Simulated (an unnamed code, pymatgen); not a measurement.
**An unknown phase: cell and symmetry from its lines**

A single-phase powder gives the lines below with neutrons of λ = 1.494 Å (absorption by B left out). It contains Lu, B and Be. Its calculated density is 7.00 g/cm³.

Calculated pattern (pymatgen): kinematic powder neutron diffraction, constant wavelength, bound coherent scattering lengths of natural elements, Lorentz factor 1/(sin² θ cos θ), nuclear scattering alone, no thermal factor. Listed are lines of intensity 1 or more between 5° and 70°.

```csv
2θ (°),I
25.061,7.1
26.701,20.4
33.509,22.2
34.638,100.0
42.298,6.9
45.164,7.8
48.118,51.0
51.432,22.8
55.009,6.9
55.878,10.9
60.636,76.9
62.791,15.3
68.119,8.1
```

Find the lattice, the cell and the symmetry.

A cell with tetragonal axes accounts for every line: 1/d² = (h² + k²)/a² + l²/c². Least squares over the listed lines gives 1/a² = 0.074462 and 1/c² = 0.021088 Å⁻².

```
2θ (°)  1/d² obs  hkl  1/d² calc
25.061   0.08436  002    0.08435
26.701   0.09555  101    0.09555
33.509   0.14892  110    0.14892
34.638   0.15882  102    0.15882
42.298   0.23328  112    0.23328
45.164   0.26426  103    0.26426
48.118   0.29785  200    0.29785
51.432   0.33741  004    0.33741
55.009   0.38221  202    0.38220
55.878   0.39340  211    0.39340
60.636   0.45666  212    0.45667
62.791   0.48634  114    0.48634
68.119   0.56211  213    0.56211
```

Cell: a = 3.6646 Å, c = 6.8862 Å; volume 92.5 Å³.

In the true structure no condition holds for general hkl: the lattice is primitive. Further conditions: hhl: l=2n (conditions on zones mark glide planes, those on rows screw axes). Absences alone leave P4_2mc, P-42c and P4_2/mmc; intensities must choose among them. Among the listed lines only 102 and 212 break h+k+l=2n, so the primitive lattice rests on few lines. The listed lines don't settle it: they also obey conditions that the true group lacks (for one, hk0: h+k=2n), since the lines that break them are weak, overlapped or out of range. Groups such as P4_2/nmc and P-42_1c, each with conditions of its own, can't be excluded from this list.

The cell's mass is ρV/1.6605 = 390 u, which 2 × LuBeB (194.79 u each) matches.

The structure behind the pattern is LuBeB in P4_2/mmc (no. 131):

```csv
site,atom,x,y,z
2e,Lu,0,0,1/4
2c,B,0,1/2,0
2b,Be,1/2,1/2,1/2
```

The structure is made up (other elements in a known structure type) and was relaxed with DFT (PBE) in that symmetry; it need not be stable.

Wall times of the underlying runs (LuBeB), all on 4 threads of Arm Neoverse V1, shared host:

| program | run | level | atoms | k-mesh | cutoff | wall time |
| --- | --- | --- | --- | --- | --- | --- |
| pymatgen | neutron powder pattern | – | – | – | – | 1.2 s |
| unnamed code | cell relaxation | PBE | 6 | 8×8×4 | 420 eV | 22 s |

[Logs are printed without paths, hosts, clocks, repeated set-up lines and the standing remarks that a program may print on its own settings, such as how far it seeks lower states.]

[A formula made up here can match a known compound.]
